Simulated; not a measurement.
# λ, α²F and ρ(T) of YSiB in the AlB2 type

How good a conductor is YSiB in the AlB2 type when only phonons scatter, and how much computing does the answer need?

Calculated with an electronic-structure code; DFT PBE, scalar-relativistic, plane waves, PAW; PAW set soft_1.

The structure was built from a prototype and need not be the compound's stable phase.

## (1) The starting structure

Symmetry: P-6m2, No. 187, hexagonal system. Conventional cell: a = 4.043 Å, b = 4.043 Å, c = 4.245 Å, α = 90.00°, β = 90.00°, γ = 120.00°. Nearest to Y lie 6 Si at 3.15 Å and 6 B at 3.15 Å. Nearest to B lie 3 Si at 2.33 Å and 6 Y at 3.15 Å. Si has 3 B at 2.33 Å and 6 Y at 3.15 Å nearest. Farther neighbours are not listed.

Structure file:

```cif
data_structure
_symmetry_space_group_name_H-M 'P 1'
_symmetry_Int_Tables_number 1
_cell_length_a 4.0427
_cell_length_b 4.0427
_cell_length_c 4.2448
_cell_angle_alpha 90.000
_cell_angle_beta 90.000
_cell_angle_gamma 120.000
_cell_volume 60.08
loop_
_atom_site_label
_atom_site_type_symbol
_atom_site_fract_x
_atom_site_fract_y
_atom_site_fract_z
_atom_site_occupancy
Y1 Y 0.00000 0.00000 0.00000 1
B2 B 0.33333 0.66667 0.50000 1
Si3 Si 0.66667 0.33333 0.50000 1
```

## (2) Rough relaxation

The start is far from rest, so a relaxation with loose thresholds does the first part.

Contents of input.yaml:

```yaml
crystal:
  lattice:
    - [4.04267, 0.0, 0.0]
    - [-2.02133, 3.50105, 0.0]
    - [0.0, 0.0, 4.2448]
  atoms:
    - { symbol: "Y", position: [0.0, 0.0, 0.0] }
    - { symbol: B, position: [0.33333333, 0.66666667, 0.5] }
    - { symbol: Si, position: [0.66666667, 0.33333333, 0.5] }
kpoints:
  mp_grid: { grid: [6, 6, 6] }
hamiltonian:
  xc: pbe
  pseudopotentials: { kind: paw, paw: { folder: soft_1 } }
scf:
  occupations: { method: gaussian, width: 0.1 }
output:
  forces: true
  stress: true
  eigenvalues: true
relax:
  adjacent_minimum: "off"
  f_tol: 0.05
  max_steps: 80
  cell: { stress_tol: 0.5 }
```

Started as:

```console
> dft run input.yaml --threads 4 --pin off --max-ram 12288MiB --backend cpu --events-out ev --progress --plain --runs-dir out
```

Numbers of over 12 decimals in the logs are rounded to 6 here.

The program printed:

```text
The last accepted step is kept in <dir> (removed where the run ends without a failure and the disk answers)
Engine: dft, x86_64-unknown-linux-gnu
Pseudopotentials: kind: paw
Pseudopotential: Y, paw, valence charge 11, recommended cutoff 420 eV (normal), soft_1/Y.paw
Pseudopotential: B, paw, valence charge 3, recommended cutoff 420 eV (normal), soft_1/B.paw
Pseudopotential: Si, paw, valence charge 4, recommended cutoff 420 eV (normal), soft_1/Si.paw
Functional definition: PBE
  parameter kappa = 0.804
  parameter beta = 0.066725
  exchange = pbe_x(kappa = kappa, mu = beta*pi^2/3)
  correlation = pbe_c(beta = beta)
Crystal: 3 atoms, lattice volume = 60.079 Å³
Basis set: ecut = 420 eV, 1191 PW (Γ), exchange–correlation on 60×60×60 points (8 copies of the dense FFT grid, shifted against one another)
Bands: 13, of which v1, the nominal top of the filled ones, is band 9 counted from 1 (8 counted from 0)
Symmetry: 12 space group operations
Space group: P-6m2 (ITA 187), of the structure as read, at distance tolerance 3.9e-5 Å
k-points: 28 of 216 (time reversal used)
Non-local potential: Y, projectors of the file, l = 0: 3, l = 1: 2, l = 2: 2, l = 3: 1
Non-local potential: B, projectors of the file, l = 0: 2, l = 1: 2, l = 2: 1
Non-local potential: Si, projectors of the file, l = 0: 2, l = 1: 2, l = 2: 1
PAW form: soft (Blöchl's): semilocal exchange-correlation on the pseudo side does not see the compensation charge
PAW one-centre angular grid: Y, 590 points (default); XC on 64 Gauss nodes
PAW one-centre angular grid: B, 110 points (default); XC on 64 Gauss nodes
PAW one-centre angular grid: Si, 110 points (default); XC on 64 Gauss nodes
Initial density: superposition of atomic densities (chi_scale 0.1, normalization cell, long waves kept (reshape's long-wave potential 0.00 eV rms))
Initial wavefunctions: pseudopotential atomic-orbital guess
Functional: x = pbe(κ = 0.804, μ = 0.219515), c = pbe(β = 0.066725)
SCF iter   1: F=—  HF=-4641.034807 eV  |F-HF|=—  |Δ(HF+E_count)|=         —  Δρ=2.41e-2  dr2=5.14e-1  ethr=3.10e-3  ⟨swp⟩=5.5  Hψ=2139  notcnv=0
preconditioner: auto → none  [metal: Δε(μ)=0.122 eV  Ē_g=6.641 eV  σ=0.100 eV  W_gap=0.49  n_scr=8 (ndim 8)  ℏωp=15.1 eV  f_vac=0.000  D(μ)=1.59/eV (n_scr^D=8)  sad-step TF]
SCF iter   2: F=—  HF=-4640.957838 eV  |F-HF|=—  |Δ(HF+E_count)|=   7.70e-2  Δρ=1.37e-2  dr2=1.24e-1  ethr=2.85e-3  ⟨swp⟩=1.5  Hψ=607  notcnv=0
SCF iter   3: F=—  HF=-4640.948424 eV  |F-HF|=—  |Δ(HF+E_count)|=   9.41e-3  Δρ=4.89e-3  dr2=3.61e-2  ethr=6.87e-4  ⟨swp⟩=2.2  Hψ=498  notcnv=0
SCF iter   4: F=—  HF=-4640.940030 eV  |F-HF|=—  |Δ(HF+E_count)|=   8.39e-3  Δρ=7.04e-4  dr2=6.24e-4  ethr=2.00e-4  ⟨swp⟩=2.0  Hψ=488  notcnv=0
SCF iter   5: F=—  HF=-4640.939940 eV  |F-HF|=—  |Δ(HF+E_count)|=   9.05e-5  Δρ=2.78e-4  dr2=9.62e-5  ethr=3.47e-6  ⟨swp⟩=2.0  Hψ=527  notcnv=0
SCF iter   6: F=—  HF=-4640.939932 eV  |F-HF|=—  |Δ(HF+E_count)|=   8.05e-6  Δρ=8.15e-5  dr2=3.46e-6  ethr=5.35e-7  ⟨swp⟩=2.1  Hψ=472  notcnv=0
SCF iter   7: F=-4640.939933 eV  HF=-4640.939933 eV  |F-HF|=5.13e-8  |Δ(HF+E_count)|=   1.49e-6  Δρ=1.39e-5  dr2=8.17e-8  ethr=5.56e-10  ⟨swp⟩=4.7  Hψ=1874  notcnv=0
SCF 1 converged in 7 iterations: F = -4640.939933 eV  dr2 = 8.17e-8
  greatest PAW one-centre occupation: 0.992 electrons in one spin orbital (limit 2), on the Y atom at site 0 (counted from 0), in its partial waves of l = 0
relax step   1: F+E_penalty+E_count = -4640.93993312 eV  Δ(F+E_penalty+E_count) = +0.000e0 eV  max|allowed force component| = 4.549e-17 eV/Å  Δτ_max = 0.0000 Å  P = -20.469 GPa  Ω = 60.079 Å³  (7 SCF iters, dr2 threshold 1.00e-7 eV, accepted)
Crystal: 3 atoms, lattice volume = 52.744 Å³
Basis set: ecut = 420 eV, 1045 PW (Γ), exchange–correlation on 60×60×60 points (8 copies of the dense FFT grid, shifted against one another)
Initial density: handed on by an earlier stage of this run
Initial wavefunctions: those handed on with the density
iter 1 solved again at ethr=2.53e-4 eV; its pass at ethr=3.10e-3 eV (dr2=4.56e-2 eV) is discarded
SCF iter   1: F=—  HF=-4641.865528 eV  |F-HF|=—  |Δ(HF+E_count)|=         —  Δρ=7.58e-3  dr2=4.64e-2  ethr=2.53e-4  ⟨swp⟩=1.0  Hψ=2735  notcnv=0
preconditioner: auto → none  [metal: Δε(μ)=0.037 eV  Ē_g=7.203 eV  σ=0.100 eV  W_gap=0.20  n_scr=8 (ndim 8)  ℏωp=16.2 eV  f_vac=0.000  D(μ)=1.28/eV (n_scr^D=8)]
SCF iter   2: F=—  HF=-4641.853312 eV  |F-HF|=—  |Δ(HF+E_count)|=   1.22e-2  Δρ=2.74e-3  dr2=5.62e-3  ethr=2.53e-4  ⟨swp⟩=2.0  Hψ=587  notcnv=0
SCF iter   3: F=—  HF=-4641.851937 eV  |F-HF|=—  |Δ(HF+E_count)|=   1.38e-3  Δρ=1.32e-3  dr2=8.75e-4  ethr=3.12e-5  ⟨swp⟩=2.0  Hψ=487  notcnv=0
SCF iter   4: F=—  HF=-4641.851804 eV  |F-HF|=—  |Δ(HF+E_count)|=   1.33e-4  Δρ=5.31e-4  dr2=2.71e-4  ethr=4.86e-6  ⟨swp⟩=2.0  Hψ=490  notcnv=0
SCF iter   5: F=—  HF=-4641.851745 eV  |F-HF|=—  |Δ(HF+E_count)|=   5.89e-5  Δρ=1.15e-4  dr2=5.30e-6  ethr=1.50e-6  ⟨swp⟩=2.5  Hψ=513  notcnv=0
SCF iter   6: F=-4641.851745 eV  HF=-4641.851745 eV  |F-HF|=4.44e-8  |Δ(HF+E_count)|=   8.49e-8  Δρ=2.32e-5  dr2=1.32e-7  ethr=1.67e-9  ⟨swp⟩=4.6  Hψ=1977  notcnv=0
SCF 2 converged in 6 iterations: F = -4641.851745 eV  dr2 = 1.32e-7
relax step   2: F+E_penalty+E_count = -4641.85174510 eV  Δ(F+E_penalty+E_count) = -9.118e-1 eV  max|allowed force component| = 1.970e-16 eV/Å  Δτ_max = 0.0000 Å  P = -15.908 GPa  Ω = 52.744 Å³  energy of the carried Pulay correction = +1.078e-3 eV  (6 SCF iters, dr2 threshold 3.00e-7 eV, accepted)
Crystal: 3 atoms, lattice volume = 46.938 Å³
Basis set: ecut = 420 eV, 889 PW (Γ), exchange–correlation on 60×60×60 points (8 copies of the dense FFT grid, shifted against one another)
iter 1 solved again at ethr=4.65e-4 eV; its pass at ethr=3.10e-3 eV (dr2=8.37e-2 eV) is discarded
SCF iter   1: F=—  HF=-4642.380340 eV  |F-HF|=—  |Δ(HF+E_count)|=         —  Δρ=1.07e-2  dr2=8.51e-2  ethr=4.65e-4  ⟨swp⟩=1.0  Hψ=2758  notcnv=0
preconditioner: auto → none  [insulator: Δε(μ)=0.197 eV  Ē_g=7.844 eV  σ=0.100 eV  W_gap=0.75  n_scr=8 (ndim 8)  ℏωp=17.1 eV  f_vac=0.000  D(μ)=0.64/eV (n_scr^D=2)  ε∞_Penn≈5.8]
SCF iter   2: F=—  HF=-4642.358720 eV  |F-HF|=—  |Δ(HF+E_count)|=   2.16e-2  Δρ=3.72e-3  dr2=1.33e-2  ethr=4.65e-4  ⟨swp⟩=2.1  Hψ=637  notcnv=0
SCF iter   3: F=—  HF=-4642.354893 eV  |F-HF|=—  |Δ(HF+E_count)|=   3.83e-3  Δρ=1.53e-3  dr2=9.45e-4  ethr=7.36e-5  ⟨swp⟩=1.8  Hψ=524  notcnv=0
SCF iter   4: F=—  HF=-4642.354585 eV  |F-HF|=—  |Δ(HF+E_count)|=   3.07e-4  Δρ=3.96e-4  dr2=7.26e-5  ethr=5.25e-6  ⟨swp⟩=2.2  Hψ=498  notcnv=0
SCF iter   5: F=—  HF=-4642.354568 eV  |F-HF|=—  |Δ(HF+E_count)|=   1.68e-5  Δρ=9.32e-5  dr2=1.76e-6  ethr=4.04e-7  ⟨swp⟩=2.1  Hψ=505  notcnv=0
SCF iter   6: F=-4642.354568 eV  HF=-4642.354568 eV  |F-HF|=2.23e-8  |Δ(HF+E_count)|=   2.28e-8  Δρ=1.50e-5  dr2=3.10e-8  ethr=1.67e-9  ⟨swp⟩=6.0  Hψ=1818  notcnv=0
SCF 3 converged in 6 iterations: F = -4642.354568 eV  dr2 = 3.10e-8
relax step   3: F+E_penalty+E_count = -4642.35456843 eV  Δ(F+E_penalty+E_count) = -5.028e-1 eV  max|allowed force component| = 1.049e-16 eV/Å  Δτ_max = 0.0000 Å  P = -5.395 GPa  Ω = 46.938 Å³  energy of the carried Pulay correction = +2.033e-3 eV  (6 SCF iters, dr2 threshold 3.00e-7 eV, accepted)
[...]
relax step   4: F+E_penalty+E_count = -4642.39141534 eV  Δ(F+E_penalty+E_count) = -3.685e-2 eV  max|allowed force component| = 2.421e-16 eV/Å  Δτ_max = 0.0000 Å  P = +3.123 GPa  Ω = 44.448 Å³  energy of the carried Pulay correction = +2.469e-3 eV  (6 SCF iters, dr2 threshold 3.00e-7 eV, accepted)
[...]
relax step   5: F+E_penalty+E_count = -4642.41091863 eV  Δ(F+E_penalty+E_count) = -1.950e-2 eV  max|allowed force component| = 1.927e-16 eV/Å  Δτ_max = 0.0000 Å  P = -0.068 GPa  Ω = 45.254 Å³  energy of the carried Pulay correction = +2.326e-3 eV  (5 SCF iters, dr2 threshold 3.00e-7 eV, accepted)
Basis set: ecut = 420 eV, 859 PW (Γ), exchange–correlation on 48×48×60 points (8 copies of the dense FFT grid, shifted against one another)
Initial wavefunctions: pseudopotential atomic-orbital guess (no wavefunctions were taken with the density)
iter 1 solved again at ethr=9.54e-8 eV; its pass at ethr=3.10e-3 eV (dr2=1.72e-5 eV) is discarded
SCF iter   1: F=—  HF=-4642.409606 eV  |F-HF|=—  |Δ(HF+E_count)|=         —  Δρ=1.47e-4  dr2=1.07e-6  ethr=9.54e-8  ⟨swp⟩=3.0  Hψ=3282  notcnv=0
preconditioner: auto → none  [insulator: Δε(μ)=0.221 eV  Ē_g=7.944 eV  σ=0.100 eV  W_gap=0.74  n_scr=8 (ndim 8)  ℏωp=17.5 eV  f_vac=0.000  D(μ)=0.53/eV (n_scr^D=0)  ε∞_Penn≈5.8]
SCF iter   2: F=—  HF=-4642.409624 eV  |F-HF|=—  |Δ(HF+E_count)|=   1.75e-5  Δρ=7.51e-5  dr2=2.99e-7  ethr=5.97e-9  ⟨swp⟩=2.0  Hψ=485  notcnv=0
SCF iter   3: F=—  HF=-4642.409625 eV  |F-HF|=—  |Δ(HF+E_count)|=   1.83e-6  Δρ=1.56e-5  dr2=2.00e-7  ethr=1.66e-9  ⟨swp⟩=2.0  Hψ=502  notcnv=0
SCF iter   4: F=-4642.409625 eV  HF=-4642.409625 eV  |F-HF|=1.60e-10  |Δ(HF+E_count)|=   3.21e-8  Δρ=1.70e-6  dr2=5.62e-10  ethr=1.67e-11  ⟨swp⟩=3.8  Hψ=1594  notcnv=0
SCF 6 converged in 4 iterations: F = -4642.409625 eV  dr2 = 5.62e-10
relax step   6: F+E_penalty+E_count = -4642.40962535 eV  Δ(F+E_penalty+E_count) = +1.293e-3 eV  max|allowed force component| = 1.434e-16 eV/Å  Δτ_max = 0.0000 Å  P = -0.085 GPa  Ω = 45.254 Å³  stress off target by 1.67e-1 GPa  SCF on the basis re-selected at this cell (its energy is not comparable with the rows above)  (4 SCF iters)
basis re-selected at this cell: Δ(F+E_penalty+E_count) = +1.293e-3 eV, ΔP = -0.017 GPa vs the last step (what re-selecting the basis moved, of the pressure what is left beyond the Pulay correction that the steps carried, after the strain that the cell walked since its last selection, with what the two solves' SCF thresholds leave and, on support functions, any second-order correction that the steps lacked; it is no measure of the basis error at this ecutwfc). The dense FFT grid was sized anew with the basis: this SCF ran on 24×24×30 points, the steps before it on 30×30×30, so part of this shift can come from that change (see relax.cell in the input reference). [rest of the remark cut]
SCF converged after 4 iterations
Free energy (F): -4642.409625 eV
Harris-Foulkes:  -4642.409625 eV  (|F-HF|=1.60e-10)
Internal energy: -4642.406988 eV  (E = F + TS)
E sigma→0 (E₀):  -4642.408307 eV
Entropy (-TS):   -0.002638 eV (-0.879 meV/atom)
Fermi energy:    12.119386 eV
--- Per-component energies (eV) ---
  E_band       = -49.209665
  E_kinetic    = 409.762560
  E_local      = -524.811436  (includes V_loc(G=0)·N_el)
  E_nonlocal   = 56.736966
  E_hartree    = 173.396586
  E_xc         = -270.540447
  E_vxc        = -295.534854  (∫ρ·V_xc dr)
  E_paw        = -3405.401901  (= ΣΔE_a)
  E_vpaw       = -42.156301  (= ΣTr[D̂ρ^β])
  E_aug_tail   = 0.000062  (compensation charges beyond the density's cutoff)
  E_ewald      = -1081.549378
  E_smearing   = -0.002638  (= −TS)
  E_closure    = 0.000000  (closes the sum)
  Σ components = -4642.409625   (vs F -4642.409625, Δ=0.00e0)
--- Forces (eV/Å), atoms counted from 1 ---
  atom   1  Y     -0.00000000    -0.00000000    -0.00000000
  atom   2  B     -0.00000000    -0.00000000    -0.00000000
  atom   3  Si     0.00000000     0.00000000     0.00000000
  max |Σ_I F_I| component: 1.32e-16 eV/Å
--- Stress (GPa, compression-positive) ---
       -0.044218       0.000000      -0.000000
        0.000000      -0.044218       0.000000
       -0.000000       0.000000      -0.167427
  P = ⅓ Tr σ = -0.0853 GPa (-0.853 kbar)
--- Band table (eV; the first three rows and the last of 28) ---
  k-point 0: bands = [... 5 lower, 9.3071, 9.8238, 9.8238, 10.3820, 14.4078, 14.8516, 14.8516, 15.7226]
  k-point 1: bands = [... 5 lower, 8.0610, 9.9535, 9.9535, 11.6035, 13.8935, 13.8935, 14.5707, 15.3087]
  k-point 2: bands = [... 5 lower, 6.6604, 10.2612, 10.2612, 13.0608, 13.0608, 13.1279, 14.2641, 14.2641]
  k-point 27: bands = [... 5 lower, 3.8046, 7.0592, 9.7545, 10.0210, 15.0712, 16.3823, 17.0695, 17.0986]
--- Relaxed structure (5 steps of the walk, 5 accepted, 1 SCFs on fresh bases) ---
  F+E_penalty+E_count = -4642.40962535 eV   max|allowed force component| = 1.434e-16 eV/Å   (the final SCF, on the basis selected at the relaxed cell)
  cell:  # Å, volume = 45.2537 Å³
    - [3.558528, -2.5410412771527285e-6, 0]
    - [-1.779262, 3.081777, 9.563444719490638e-18]
    - [0, 1.1595054309575243e-17, 4.126513]
  atoms:
    - { symbol: Y, position: [0, 0, 0] }
    - { symbol: B, position: [0.333333, 0.666667, 0.5] }
    - { symbol: Si, position: [0.666667, 0.333333, 0.5] }
```

Wall time 2.9 s (4 threads of AMD EPYC 9B14 (Zen 4), shared host); peak memory 0.42 GiB; 9.7 s of CPU time.

Step by step:

| step | energy less that of the first step (eV) | largest force component (eV/Å) | pressure (GPa) | volume (Å³) |
| --- | --- | --- | --- | --- |
| 1 | 0.0000 | 0.0000 | -20.47 | 60.08 |
| 2 | -0.9118 | 0.0000 | -15.91 | 52.74 |
| 3 | -1.4146 | 0.0000 | -5.39 | 46.94 |
| 4 | -1.4515 | 0.0000 | 3.12 | 44.45 |
| 5 | -1.4710 | 0.0000 | -0.07 | 45.25 |
| 6* | -1.4697 | 0.0000 | -0.09 | 45.25 |

Relaxation steps marked * repeat the geometry before them on a plane-wave basis chosen anew for their cell, so energy and pressure can jump there.

The run keeps the 12 symmetry operations that it works with, so distortions that break them were not tested.

```
conventional cell, symmetrised  before  after   change
                         a (Å)   4.043  3.559  -12.0 %
                         b (Å)   4.043  3.559  -12.0 %
                         c (Å)   4.245  4.127   -2.8 %
              volume (Å³/atom)   20.03  15.08  -24.7 %
```

The relaxed structure:

```
Y B Si
1.0
     3.55853    0.00000    0.00000
    -1.77926    3.08178    0.00000
     0.00000    0.00000    4.12651
Y B Si
1 1 1
Direct
  0.00000 0.00000 0.00000
  0.33333 0.66667 0.50000
  0.66667 0.33333 0.50000
```

Numbers from this step:

```yaml
pressure: -0.08529 GPa
volume_per_atom: 15.08 Å³/atom
metallic_on_mesh: yes
gap_on_the_k_mesh: 0 eV
```

The largest force is now zero by symmetry and the largest stress component 0.17 GPa.

## (3) Relaxation

The structure is brought to rest under this functional.

input.yaml, the sections that differ from step 2:

```yaml
crystal:
  lattice:
    - [3.558527525, -2.541e-06, 0.0]
    - [-1.7792615619, 3.0817765072, 0.0]
    - [0.0, 0.0, 4.1265127675]
  atoms:
    - { symbol: "Y", position: [0.0, 0.0, 0.0] }
    - { symbol: B, position: [0.3333333333, 0.6666666667, 0.5] }
    - { symbol: Si, position: [0.6666666667, 0.3333333333, 0.5] }
kpoints:
  mp_grid: { grid: [9, 9, 8] }
relax:
  adjacent_minimum: "off"
  f_tol: 0.005
  max_steps: 80
  cell: { stress_tol: 0.05 }
# hamiltonian, scf, output: as in step 2
```

The program printed:

```text
[the first part of the log is left out]
  E_vxc        = -295.536706  (∫ρ·V_xc dr)
  E_paw        = -3405.392995  (= ΣΔE_a)
  E_vpaw       = -42.146768  (= ΣTr[D̂ρ^β])
  E_aug_tail   = 0.000063  (compensation charges beyond the density's cutoff)
  E_ewald      = -1081.721944
  E_smearing   = -0.001693  (= −TS)
  E_closure    = 0.000000  (closes the sum)
  Σ components = -4642.425455   (vs F -4642.425455, Δ=0.00e0)
[...]
--- Stress (GPa, compression-positive) ---
        0.018983      -0.000000      -0.000000
       -0.000000       0.018983       0.000000
        0.000000       0.000000       0.003938
  P = ⅓ Tr σ = 0.0140 GPa (0.140 kbar)
--- Band table (eV; the first three rows and the last of 60) ---
[...]
--- Relaxed structure (3 steps of the walk, 3 accepted, 1 SCFs on fresh bases) ---
[...]
cell:  # Å, volume = 45.2339 Å³
    - [3.561067, -2.5428306501327055e-6, 0]
    - [-1.780532, 3.083976, 0]
    - [0, 0, 4.118818]
  atoms:
    - { symbol: Y, position: [0, 0, 0] }
    - { symbol: B, position: [0.333333, 0.666667, 0.5] }
    - { symbol: Si, position: [0.666667, 0.333333, 0.5] }
```

The job ended after 2.4 s (4 threads; peak memory 0.45 GiB).

The steps of the relaxation:

```csv
step,energy less that of the first step (eV),largest force component (eV/Å),pressure (GPa),volume (Å³)
1,0.0000,0.0000,0.02,45.25
2,-0.0001,0.0000,0.21,45.16
3,-0.0001,0.0000,0.01,45.23
4,-0.0001,0.0000,0.01,45.23
```

The log counts 1 steps on a newly chosen plane-wave basis, not all of them marked here; energy and pressure can jump at such steps.

```csv
"conventional cell, symmetrised",before,after,change
a (Å),3.559,3.561,+0.1 %
b (Å),3.559,3.561,+0.1 %
c (Å),4.127,4.119,-0.2 %
volume (Å³/atom),15.08,15.08,-0.0 %
```

The relaxed structure:

```xyz
3
Lattice="3.5611 0.0000 0.0000 -1.7805 3.0840 0.0000 0.0000 0.0000 4.1188" Properties=species:S:1:pos:R:3 pbc="T T T"
Y     0.0000    0.0000    0.0000
B     0.0000    2.0560    2.0594
Si    1.7805    1.0280    2.0594
```

This step gave:

| Property | Result |
| --- | --- |
| pressure | 0.01397 GPa |

The largest force is now zero by symmetry and the largest stress component 0.019 GPa.

## (4) Relaxing tightly for phonons

No force is left; the cell is relaxed once more with another smearing and tight thresholds.

input.yaml, the sections that differ from step 3:

```yaml
crystal:
  lattice:
    - [3.5610674196, -2.5428e-06, 0.0]
    - [-1.7805315076, 3.0839761214, 0.0]
    - [0.0, 0.0, 4.1188178731]
  atoms:
    - { symbol: "Y", position: [0.0, 0.0, 0.0] }
    - { symbol: B, position: [0.3333333333, 0.6666666667, 0.5] }
    - { symbol: Si, position: [0.6666666667, 0.3333333333, 0.5] }
kpoints:
  mp_grid: { grid: [9, 9, 6] }
scf:
  occupations: { method: methfessel_paxton, width: 0.2 }
relax:
  adjacent_minimum: "off"
  f_tol: 0.001
  max_steps: 60
  cell: { stress_tol: 0.01 }
# hamiltonian, output: as in step 3
```

The program printed:

```text
[the first part of the log is left out]
  E_vxc        = -295.556391  (∫ρ·V_xc dr)
  E_paw        = -3405.402924  (= ΣΔE_a)
  E_vpaw       = -42.156231  (= ΣTr[D̂ρ^β])
  E_aug_tail   = 0.000062  (compensation charges beyond the density's cutoff)
  E_ewald      = -1082.041616
  E_smearing   = -0.000113  (= −TS)
  E_closure    = 0.000000  (closes the sum)
  Σ components = -4642.421954   (vs F -4642.421954, Δ=0.00e0)
[...]
--- Stress (GPa, compression-positive) ---
        0.006150      -0.000000       0.000000
       -0.000000       0.006150      -0.000000
        0.000000      -0.000000      -0.001195
  P = ⅓ Tr σ = 0.0037 GPa (0.037 kbar)
--- Band table (eV; the first three rows and the last of 48) ---
[...]
--- Relaxed structure (3 steps of the walk, 2 accepted, 1 SCFs on fresh bases) ---
[...]
cell:  # Å, volume = 45.1944 Å³
    - [3.561167, -2.5429118650457965e-6, 0.0]
    - [-1.780581, 3.084062, 0.0]
    - [0.0, 0.0, 4.114996]
  atoms:
    - { symbol: Y, position: [0, 0, 0.0] }
    - { symbol: B, position: [0.333333, 0.666667, 0.500000] }
    - { symbol: Si, position: [0.666667, 0.333333, 0.500000] }
```

Wall time 2.1 s (4 threads); peak memory 0.43 GiB; 7.5 s of CPU time.

Little changed from the start: no atom moved by 0.005 Å and no cell edge by 0.1 %.

This step gave:

```yaml
pressure: 0.003702 GPa
volume_per_atom: 15.06 Å³/atom
```

The largest force is now zero by symmetry and the largest stress component 0.0061 GPa, small enough for phonons.

(Part 1 of 3 ends here.)

[Logs are printed without paths, hosts, clocks, repeated set-up lines and the standing remarks that a program may print on its own settings, such as how far it seeks lower states.]

[Hosts, paths, dates, database ids (printed as entryN), source tags and the programs' standing remarks are cut or masked in the printed files.]
